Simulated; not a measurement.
Consider MoSeS (2H monolayer (Janus)).

The cell holds 3 atoms: 1 Mo, 1 S and 1 Se. Its edges and angles: a = 3.252 Å, b = 3.252 Å, c = 29.700 Å, α = 90.0°, β = 90.0°, γ = 120.0°. Vacuum lies along c.

```
Mo S Se
1.0
     3.25159    0.00000    0.00000
    -1.62580    2.81596    0.00000
     0.00000    0.00000   29.70000
Mo S Se
1 1 1
Cartesian
  0.0000 1.8773 14.9378
  1.6258 0.9387 16.4653
  1.6258 0.9387 13.2347
```

The structure was relaxed with PBE. The runs that relaxed it are not among those shown.

Gaps computed with an electronic-structure code without a self-energy: PBE 1.55 eV, PBE+SOC 1.47 eV, HSE06 2.01 eV and PBE0 2.68 eV.

Estimate the G0W0@PBE gap with 6×6×1 mesh, 527 empty bands, screening to 90 eV, PAW set soft_1 files.

About 2.25 eV: on its mesh the run moves the gap from 1.55 eV by +0.70 eV. Among the scalar-relativistic levels given, HSE06 is nearest (−0.24 eV). Spin-orbit coupling is not in that value; its −0.08 eV at the PBE level would bring it to about 2.17 eV. Bands and cutoff are finite, so the gap is not at the basis limit. The miss can reach some tenths of an eV and take either sign; the mesh is an error of its own. The mesh in the plane is coarse for a sheet; gap and any exciton binding can still move on denser ones. The many-body steps are scalar-relativistic: spin-orbit coupling is not in them.

Measured cost of this study's runs, whether or not they are used above (MoSeS, 3 atoms, cutoff 420 eV), all on 4 threads of Arm Neoverse V1, shared host:

| run | level | k-mesh | empty bands | screening cutoff | frequencies | wall time |
| --- | --- | --- | --- | --- | --- | --- |
| SCF and bands | PBE | 6×6×1 | – | – | – | 4.6 s |
| G0W0 | PBE | 6×6×1 | 527 | 90 eV | contour deformation | 6 min |
| SCF and bands | HSE06 | 6×6×1 | – | – | – | 49 s |
| SCF and bands | PBE, spin-orbit | 9×9×1 | – | – | – | 30 s |
| SCF and bands | PBE0 | 6×6×1 | – | – | – | 47 s |

[Paths, hosts, dates, memory and timing lines, banners, echoed tables and standing remarks are left out of the program output.]

[Logs are printed without paths, hosts, clocks, repeated set-up lines and the standing remarks that a program may print on its own settings, such as how far it seeks lower states.]

[Runs of the session that timed out or met a known fault of the program may be left out.]

[Cells called generated may have been cut or substituted from an entry of the Crystallography Open Database or the Materials Project.]

[Hosts, paths, dates, database ids (printed as entryN), source tags and the programs' standing remarks are cut or masked in the printed files.]
